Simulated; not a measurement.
Entries from a set of simulations; values are calculated unless marked as measured.

```json
{"subject": "I(V) of Re(0001) / 4.5 Å / 2 layers Au(111) / 4.5 Å / Re(0001)", "lattice_ang": [[2.7608, 0.0, 0.0], [-1.3804, 2.3909, 0.0], [0.0, 0.0, 70.151]], "atoms": [["Re", 0.3333, 0.6667, 0.0998], ["Re", 0.6667, 0.3333, 0.1316], ["Re", 0.3333, 0.6667, 0.1633], ["Re", 0.6667, 0.3333, 0.1951], ["Re", 0.3333, 0.6667, 0.2269], ["Re", 0.6667, 0.3333, 0.2587], ["Re", 0.3333, 0.6667, 0.2904], ["Re", 0.6667, 0.3333, 0.3222], ["Re", 0.3333, 0.6667, 0.354], ["Re", 0.6667, 0.3333, 0.3858], ["Re", 0.3333, 0.6667, 0.4175], ["Au", 0.6667, 0.3333, 0.4817], ["Au", 0.0, 0.0, 0.5183], ["Re", 0.3333, 0.6667, 0.5825], ["Re", 0.6667, 0.3333, 0.6142], ["Re", 0.3333, 0.6667, 0.646], ["Re", 0.6667, 0.3333, 0.6778], ["Re", 0.3333, 0.6667, 0.7096], ["Re", 0.6667, 0.3333, 0.7413], ["Re", 0.3333, 0.6667, 0.7731], ["Re", 0.6667, 0.3333, 0.8049], ["Re", 0.3333, 0.6667, 0.8367], ["Re", 0.6667, 0.3333, 0.8684], ["Re", 0.3333, 0.6667, 0.9002]], "method": "plane-wave DFT, PBE, PAW files; density and current solved under bias between two reservoirs (Landauer), atoms on ideal sites; PAW set soft_1", "program": "unnamed code", "settings_of_one_run": "cutoff 420 eV, 8×8×1 k-mesh, Fermi-Dirac occupations, smearing width 0.1 eV, lead face Re(0001), film Au(111), film layers 2, gap left 4.5 Å, gap right 4.5 Å, PAW set soft 1", "cost": "2 runs, 15 min in all on 4 threads of Intel Xeon Platinum 8488C (Sapphire Rapids), shared host (the runs of this entry)", "notes": "The program’s warnings: xc potential rough in thin density. On every other k-point the current without the probe differs by up to 14 % (at 0.5 V), so the mesh isn’t converged. Spin-orbit coupling is left out, which matters for Au and Re.", "results": {"conductance_at_0_v_with_the_probe": "5.8e13 S/m²", "current_density_at_0p5_v_with_the_probe": "1.39e13 A/m²", "voltage_drop_at_0p5_v_with_the_probe": "0.481 V"}}
```

[Logs are printed without paths, hosts, clocks, repeated set-up lines and the standing remarks that a program may print on its own settings, such as how far it seeks lower states.]

[Hosts, paths, dates, database ids (printed as entryN), source tags and the programs' standing remarks are cut or masked in the printed files.]
